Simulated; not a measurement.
## 1T-SnSTe monolayer in a perpendicular field

Wanted: the out-of-plane response of the 1T-SnSTe monolayer. A positive field points along +c.

Main program and level: unnamed code; plane-wave DFT, RPBE-D3(BJ), built-in PAW, in the first sound run; inputs show where later runs differ.

Report form: the programs' logs are mostly left out.

## (1) Set-up

The cell holds 3 atoms: 1 Te, 1 Sn and 1 S. Cell: a = 3.742 Å, b = 3.742 Å, c = 20.431 Å, α = 90.0°, β = 90.0°, γ = 120.0°. Vacuum lies along c.

## (2) Relaxation

The starting cell is a guess, so the in-plane lattice and the atoms are relaxed first, with the slab cut off from its images along the normal. The program lengthens the vector along the normal by itself, so c and the volume that it reports differ from the typed ones.

input.yaml reads:

```yaml
crystal:
  lattice:
    - [3.7422765, 0.0, 0.0]
    - [-1.87113825, 3.240906517, 0.0]
    - [0.0, 0.0, 20.4305228475]
  atoms:
    - { symbol: Te, position: [0.6666666667, 0.3333333333, 0.4405173606] }
    - { symbol: Sn, position: [0.0, 0.0, 0.5157036722] }
    - { symbol: S, position: [0.3333333333, 0.6666666667, 0.5594826394] }
  periodic: [true, true, false]
kpoints:
  mp_grid: { grid: [12, 12, 1] }
hamiltonian:
  xc: rpbe
  dispersion: d3bj
scf:
  occupations: { method: fermi_dirac, width: 0.05 }
  convergence: { dr2_threshold: 1.0e-09 }
relax:
  f_tol: 0.004
  max_steps: 90
  cell: {}
output:
  write_potential: true
  write_density: true
  volumetric_format: npy
```

Run with:

```console
> dft run input.yaml --threads 2 --pin off --max-ram 3072MiB --backend cpu --events-out ev --progress --plain --runs-dir out
```

It took 2.8 min on 2 threads of Arm Neoverse N1, shared host; peak memory 0.58 GiB; 4.4 min of CPU time.

Step by step:

```csv
step,energy less that of the first step (eV),largest force component (eV/Å),volume (Å³)
1,0.0000,4.8859,347.61
2,-1.2949,2.9696,352.92
3,-1.8049,0.4862,347.43
4,-1.8994,0.3852,327.01
5,-1.9121,0.0964,322.32
6,-1.9147,0.0418,318.17
7,-1.9147,0.0099,318.39
8,-1.9147,0.0013,318.36
9*,-1.9130,0.0007,318.36
```

Relaxation steps marked * repeat the geometry before them on a plane-wave basis chosen anew for their cell, so energy and pressure can jump there.

The run keeps the 6 symmetry operations that it works with, so distortions that break them were not tested.

```csv
cell as run,before,after,change
a (Å),3.742,3.581,-4.3 %
b (Å),3.742,3.581,-4.3 %
```

The atoms that moved most (Å, along periodic axes as changes of fractional coordinates times the final cell, across vacuum about the mean position):

```csv
atom,dx,dy,dz,length
S3,0.000,0.000,0.506,0.506
Te1,0.000,0.000,-0.444,0.444
Sn2,0.000,0.000,-0.062,0.062
```

Final coordinates:

```xyz
3
Lattice="3.5814 0.0000 0.0000 -1.7907 3.1016 0.0000 0.0000 0.0000 28.6610" Properties=species:S:1:pos:R:3
Te    1.7907    1.0339    8.5559
Sn    0.0000    0.0000   10.4740
S     0.0000    2.0677   11.9367
```

This step gave:

```yaml
energy_at_zero_smearing: -13932.2863 eV
```

The lattice constant a goes from 3.742 to 3.581 Å.

## (3) Atoms held, field 0

A sawtooth potential applies the field, turning back in the middle of the vacuum. With the dipole correction the typed value is the field outside the slab. The induced dipole is small, so the SCF threshold is tight.

The cell differs from the one that the last finished run ended in (c 28.661 → 21.381 Å).

input.yaml reads:

```yaml
crystal:
  lattice:
    - [3.5813739929, 0.0, 0.0]
    - [-1.7906869964, 3.1015608583, 0.0]
    - [0.0, 0.0, 21.3807671281]
  atoms:
    - { symbol: Te, position: [0.6666666667, 0.3333333333, 0.4209390592] }
    - { symbol: Sn, position: [0.0, 0.0, 0.5106481334] }
    - { symbol: S, position: [0.3333333333, 0.6666666667, 0.5790609408] }
kpoints:
  mp_grid: { grid: [12, 12, 1] }
  band_path:
    path: [[0, 0, 0], [0.5, 0, 0], [0.33333333, 0.33333333, 0], [0, 0, 0]]
    npoints: 16
hamiltonian:
  xc: rpbe
  dispersion: d3bj
scf:
  occupations: { method: fermi_dirac, width: 0.05 }
  convergence: { dr2_threshold: 1.0e-10 }
efield:
  axis: 3
  dipole_correction: true
  ramp_position: 0.97
  ramp_width: 0.06
  amplitude: 0
output:
  dos: { projected: true, e_range: [-6, 5] }
  bader: true
  write_potential: true
  write_density: true
  volumetric_format: npy
  elf: true
```

It took 42 s on 2 threads; peak memory 0.47 GiB; 72 s of CPU time.

This step gave:

| Item | Value |
| --- | --- |
| energy at zero smearing | -13932.2875 eV |
| work function, upper face | 4.843 eV |
| work function, lower face | 4.004 eV |
| dipole along the normal | -0.05150 e·Å |
| step between the vacuum levels | 0.8390 eV |

Running mean over a fixed 2.5 Å (it still follows the layers) of the planar mean; the ramp of the sawtooth is left out. Electron's electrostatic potential energy less the Fermi level against z:

```csv
z (Å),electron's electrostatic potential energy less the Fermi level (eV)
3.0,4.00
3.5,4.00
4.0,4.00
4.5,4.00
5.0,4.00
5.5,3.99
6.0,3.94
6.5,3.73
7.0,2.90
7.5,1.55
8.0,0.632
8.5,-0.928
9.0,-2.49
9.5,-3.42
10.0,-3.50
10.5,-4.57
11.0,-5.19
11.5,-5.38
12.0,-4.64
12.5,-3.29
13.0,-1.20
13.5,1.15
14.0,3.28
14.5,4.48
15.0,4.77
15.5,4.83
16.0,4.84
16.5,4.84
17.0,4.84
17.5,4.84
18.0,4.84
```

The density of states has structure finer than the step of the table below, so its rows give means over 0.25 eV, whole bins alone (the curve runs from -6 to 1.99 eV). Peaks (eV: height): -4.130: 5.19, -3.160: 4.11, -2.800: 4.96, -2.360: 13.3, -2.110: 7.41, 0.310: 3.33, 1.610: 3.14.

Table of density of states by energy, zero at the Fermi level; means over each step:

```csv
energy (eV),density of states (states/eV a cell)
-5.75,1.68
-5.50,1.12
-5.25,0.673
-5.00,1.10
-4.75,1.34
-4.50,1.67
-4.25,2.39
-4.00,2.47
-3.75,1.83
-3.50,1.97
-3.25,2.06
-3.00,1.94
-2.75,2.27
-2.50,4.04
-2.25,2.52
-2.00,2.10
-1.75,1.12
-1.50,1.01
-1.25,1.06
-1.00,1.11
-0.75,0.822
-0.50,0.678
-0.25,0.994
0.00,1.11
0.25,2.01
0.50,1.45
0.75,0.816
1.00,0.761
1.25,0.859
1.50,1.41
1.75,0.0942
```

Projected DOS per atom over height of the atomic layer and energy from the Fermi level. Layers: Te Sn S from below.

Ten even steps from '0' (0.01 states/eV) to '9' (1.55 states/eV), each cell a mean:
```
000
232
121
121
532
311
310
300
401
401
402
706
919
417
327
226
537
325
224
222
222
322
```
Columns: height of the atomic layer (Å) from 9 to 12.4 (not evenly spaced); rows upwards: energy from the Fermi level (eV) from -5.96 to 1.96.

Electronic bands along the path, in eV, zero at the Fermi level:

```csv
point,band 15,band 16,band 17,band 18,band 19,band 20,band 21,band 22
Γ,-2.02,-2.02,0.63,0.63,1.02,3.16,4.02,4.11
halfway,-3.20,-2.84,-2.53,-0.29,1.05,2.98,4.35,4.53
M,-4.06,-3.48,-2.39,-0.90,-0.46,3.10,3.27,3.81
halfway,-4.63,-4.08,-2.43,-2.14,0.25,3.41,3.73,4.33
K,-5.10,-5.06,-2.79,-2.12,0.22,3.17,3.78,5.08
halfway,-4.19,-2.96,-2.41,-1.39,1.49,3.39,3.78,4.91
Γ,-2.02,-2.02,0.63,0.63,1.02,3.16,4.02,4.11
```

ELF in the ca plane at fractional y = 0.000, with atoms of Sn within 0.2 Å of it. It is the smooth field of the valence electrons, not physical close to the nuclei.

Values, 5 rows by 16 columns, each cell a mean:
```
0.00 0.00 0.00 0.00 0.00 0.03 0.14 0.25 0.24 0.14 0.22 0.07 0.01 0.00 0.00 0.00
0.00 0.00 0.00 0.00 0.01 0.20 0.57 0.55 0.39 0.28 0.58 0.48 0.10 0.00 0.00 0.00
0.00 0.00 0.00 0.00 0.02 0.31 0.67 0.55 0.39 0.29 0.72 0.68 0.19 0.01 0.00 0.00
0.00 0.00 0.00 0.00 0.01 0.14 0.46 0.50 0.36 0.27 0.47 0.34 0.06 0.00 0.00 0.00
0.00 0.00 0.00 0.00 0.00 0.02 0.08 0.18 0.21 0.09 0.18 0.03 0.00 0.00 0.00 0.00
```
Columns run along c (16.0 Å, from fractional 0.09 to 0.84 of the cell), rows up along a (3.6 Å). Atoms in or near the plane, at fractional coordinates: Sn at (0.51, 0.00).

Electrostatic potential energy in the ca plane at fractional y = 0.000, with atoms of Sn within 0.2 Å of it. With pseudopotentials it is smooth inside the atoms' cores, unlike the true potential.

Ten even steps from '0' (-15 eV) to '9' (5 eV), each cell a mean:
```
99999999999999887218980378999999999999999999
99999999999988777510101578999999999999999999
99999999999987656653235678999999999999999999
99999999999875214677777667899999999999999999
99999999999874103677777656899999999999999999
99999999999986435665566677899999999999999999
99999999999987766630003678999999999999999999
99999999999998887304630478999999999999999999
99999999999999886229990278999999999999999999
```
Columns run along c (16.0 Å, from fractional 0.17 to 0.92 of the cell; values clipped at the 3rd and 97th percentile), rows up along a (3.6 Å). Atoms in or near the plane, at fractional coordinates: Sn at (0.51, 0.00).

Valence density in the ca plane at fractional y = 0.000, with atoms of Sn within 0.2 Å of it. It is the smooth field of the valence electrons, not physical close to the nuclei.

Values in units of 1e0 e/Å³, 5 rows by 16 columns, each cell a mean:
```
0.0 0.0 0.0 0.0 0.0 0.1 0.8 5.2 0.5 0.1 0.0 0.0 0.0 0.0 0.0 0.0
0.0 0.0 0.0 0.0 0.1 0.3 0.3 0.4 0.3 0.1 0.0 0.0 0.0 0.0 0.0 0.0
0.0 0.0 0.0 0.0 0.2 0.5 0.2 0.2 0.3 0.2 0.0 0.0 0.0 0.0 0.0 0.0
0.0 0.0 0.0 0.0 0.1 0.3 0.3 0.8 0.3 0.1 0.0 0.0 0.0 0.0 0.0 0.0
0.0 0.0 0.0 0.0 0.0 0.1 1.1 8.1 0.6 0.0 0.0 0.0 0.0 0.0 0.0 0.0
```
Columns run along c (16.0 Å, from fractional 0.17 to 0.92 of the cell), rows up along a (3.6 Å). Atoms in or near the plane, at fractional coordinates: Sn at (0.51, 0.00).

The work function of the upper face is 4.84 eV.

## (4) Atoms held, field 0.05 V/Å

input.yaml: that of step 3 with these lines changed.

```diff
@@ -25,6 +25,4 @@
   ramp_width: 0.06
-  amplitude: 0
+  amplitude: 0.05
 output:
-  dos: { projected: true, e_range: [-6, 5] }
-  bader: true
   write_potential: true
@@ -32,2 +30 @@
   volumetric_format: npy
-  elf: true
```

Run time: 25 s. Hardware: 2 threads; peak memory 0.45 GiB; 42 s of CPU time.

The dipole is -0.0341 e·Å, 0.0174 e·Å from its value without field.

## (5) Single point, field -0.05 V/Å

input.yaml: that of step 4 with these lines changed.

```diff
@@ -25,3 +25,3 @@
   ramp_width: 0.06
-  amplitude: 0.05
+  amplitude: -0.05
 output:
```

Wall time 26 s (2 threads); peak memory 0.45 GiB.

The dipole is -0.0689 e·Å, -0.0174 e·Å from its value without field.

## (6) Atoms held, field 0.1 V/Å

input.yaml: that of step 5 with these lines changed.

```diff
@@ -25,3 +25,3 @@
   ramp_width: 0.06
-  amplitude: -0.05
+  amplitude: 0.1
 output:
```

It took 25 s on 2 threads; peak memory 0.45 GiB; 43 s of CPU time.

The dipole is -0.0166 e·Å, 0.0349 e·Å from its value without field.

## (7) Single point, field 0.2 V/Å

input.yaml: that of step 6 with these lines changed.

```diff
@@ -25,3 +25,3 @@
   ramp_width: 0.06
-  amplitude: 0.1
+  amplitude: 0.2
 output:
```

Run time: 25 s. Hardware: 2 threads; peak memory 0.45 GiB; 43 s of CPU time.

The dipole is 0.0183 e·Å, 0.0698 e·Å from its value without field.

## (8) Single point, field 0.3 V/Å

input.yaml: that of step 7 with these lines changed.

```diff
@@ -25,4 +25,6 @@
   ramp_width: 0.06
-  amplitude: 0.2
+  amplitude: 0.3
 output:
+  dos: { projected: true, e_range: [-6, 5] }
+  bader: true
   write_potential: true
@@ -30 +32,2 @@
   volumetric_format: npy
+  elf: true
```

Wall time 41 s (2 threads); peak memory 0.46 GiB; 74 s of CPU time.

The dipole is 0.0532 e·Å, 0.105 e·Å from its value without field.

## (9) Response, atoms held

This step: plane-wave DFT, RPBE-D3(BJ), built-in PAW; response to a field along the normal, atoms held.

The dipoles give the slope, and the difference of two potentials shows where the field is screened.

This step gave:

```yaml
equivalent_conductor_thickness_p_eps_0ae: 5.679 Å
distance_between_the_outer_atoms: 3.381 Å
```

Table of dipole of the cell by applied field:

```csv
applied field (V/Å),dipole of the cell (e·Å)
-0.050,-0.0689
0.000,-0.0515
0.050,-0.0341
0.100,-0.0166
0.200,0.0183
0.300,0.0532
```

Local field over the applied field, running mean. From the potentials at -0.05 and 0.05 V/Å; running mean over 2.5 Å. The local field over applied field by z:

```csv
z (Å),local field over applied field
4.5,0.997
5.0,0.992
5.5,0.978
6.0,0.943
6.5,0.865
7.0,0.727
7.5,0.552
8.0,0.374
8.5,0.207
9.0,0.0819
9.5,0.0326
10.0,0.0279
10.5,0.0270
11.0,0.0352
11.5,0.0612
12.0,0.108
12.5,0.211
13.0,0.371
13.5,0.551
14.0,0.724
14.5,0.865
15.0,0.946
15.5,0.980
16.0,0.993
16.5,0.998
17.0,0.999
```

Electrons, planar mean, per unit field. Table of induced electron density by z:

z (Å), induced electron density (e/Å³ per V/Å) and a bar from the least value:
```
      4.5    0.00001 ###############
      5.0    0.00004 ###############
      5.5    0.00011 ################
      6.0    0.00029 ################
      6.5    0.00069 ##################
      7.0    0.00165 ######################
      7.5    0.00322 #############################
      8.0    0.00337 ##############################
      8.5    0.00102 ####################
      9.0    0.00047 #################
      9.5    0.00063 ##################
     10.0   -0.00057 #############
     10.5   -0.00086 ###########
     11.0    0.00033 #################
     11.5    0.00060 ##################
     12.0   -0.00065 ############
     12.5   -0.00102 ###########
     13.0   -0.00307 #
     13.5   -0.00341 
     14.0   -0.00175 #######
     14.5   -0.00070 ############
     15.0   -0.00026 ##############
     15.5   -0.00009 ###############
     16.0   -0.00003 ###############
     16.5   -0.00001 ###############
     17.0    0.00000 ###############
```

By hand: between -0.05 and 0.05 V/Å the dipole changes by 0.03485 e·Å, a slope of 0.3485 e·Å²/V. A perfect conductor of thickness t has p = ε₀AEt, so t = 180.95 × 0.3485 / 11.108 = 5.68 Å (e/ε₀ = 180.95 V·Å, A in Å²).

The induced dipole is that of a conductor 5.68 Å thick.

## (10) Same geometry, cutoff 420 eV, functional LDA

This step: plane-wave DFT, LDA, built-in PAW.

The geometry is kept and the functional is LDA; other changes against the main runs: SCF threshold 1.0e-10 → 1.0e-09 eV, k-mesh 12×12×1 → 6×6×1 and no dispersion term, which doesn't act on the electrons.

input.yaml reads:

```yaml
crystal:
  lattice:
    - [3.5813739929, 0.0, 0.0]
    - [-1.7906869964, 3.1015608583, 0.0]
    - [0.0, 0.0, 21.3807671281]
  atoms:
    - { symbol: Te, position: [0.6666666667, 0.3333333333, 0.4209390592] }
    - { symbol: Sn, position: [0.0, 0.0, 0.5106481334] }
    - { symbol: S, position: [0.3333333333, 0.6666666667, 0.5790609408] }
kpoints:
  mp_grid: { grid: [6, 6, 1] }
hamiltonian:
  xc: lda
scf:
  occupations: { method: fermi_dirac, width: 0.05 }
  convergence: { dr2_threshold: 1.0e-09 }
efield:
  axis: 3
  dipole_correction: true
  ramp_position: 0.97
  ramp_width: 0.06
  amplitude: 0.1
output:
  write_potential: true
  write_density: true
  volumetric_format: npy
```

It took 6.7 s on 2 threads; peak memory 0.38 GiB; 10 s of CPU time.

This step gave:

| Property | Result |
| --- | --- |
| energy at zero smearing | -13576.3194 eV |
| dipole along the normal | -0.01455 e·Å |

The dipole is -0.0146 e·Å.

## (11) Same geometry, cutoff 420 eV, functional LDA (run 2)

The same run in the opposite field.

input.yaml: that of step 10 with these lines changed.

```diff
@@ -21,3 +21,3 @@
   ramp_width: 0.06
-  amplitude: 0.1
+  amplitude: -0.1
 output:
```

Elapsed: 6.3 s, on 2 threads; peak memory 0.38 GiB; 10 s of CPU time.

The dipole is -0.0845 e·Å.

## (12) Response at this level

This step: plane-wave DFT, LDA, built-in PAW; response to a field along the normal, atoms held.

The two signs of the field give the slope at this level.

This step gave:

| Property | Result |
| --- | --- |
| equivalent conductor thickness p/(ε₀AE) | 5.699 Å |

The induced dipole is that of a conductor 5.70 Å thick.

## (13) Same geometry, cutoff 420 eV, functional PBE

This step: plane-wave DFT, PBE, built-in PAW.

The geometry is kept and the functional is PBE; other changes against the main runs: SCF threshold 1.0e-10 → 1.0e-09 eV, k-mesh 12×12×1 → 6×6×1 and no dispersion term, which doesn't act on the electrons.

input.yaml: that of step 11 with these lines changed.

```diff
@@ -12,3 +12,3 @@
 hamiltonian:
-  xc: lda
+  xc: pbe
 scf:
@@ -21,3 +21,3 @@
   ramp_width: 0.06
-  amplitude: -0.1
+  amplitude: 0.1
 output:
```

Run time: 6.1 s. Hardware: 2 threads; peak memory 0.39 GiB.

The dipole is -0.0154 e·Å.

## (14) Same geometry, cutoff 420 eV, functional PBE (run 2)

input.yaml: that of step 13 with these lines changed.

```diff
@@ -21,3 +21,3 @@
   ramp_width: 0.06
-  amplitude: 0.1
+  amplitude: -0.1
 output:
```

Wall time 6.4 s (2 threads); peak memory 0.39 GiB; 10 s of CPU time.

The dipole is -0.0852 e·Å.

## (15) Response at this level

This step: plane-wave DFT, PBE, built-in PAW; response to a field along the normal, atoms held.

The induced dipole is that of a conductor 5.68 Å thick.

[end of part 1 of 2]

[Logs are printed without paths, hosts, clocks, repeated set-up lines and the standing remarks that a program may print on its own settings, such as how far it seeks lower states.]

[Hosts, paths, dates, database ids (printed as entryN), source tags and the programs' standing remarks are cut or masked in the printed files.]

[Maps of the electrostatic potential energy from the program leave out the sawtooth potential of an applied field or a dipole correction, so their vacuum need not be flat; planar profiles and work functions include it.]

[The density of states shown here was stored with 400 of the rows of the run's finer table, so its peaks can read low, often by over a quarter, or be missed, and its means over a window can be off by a tenth or more.]
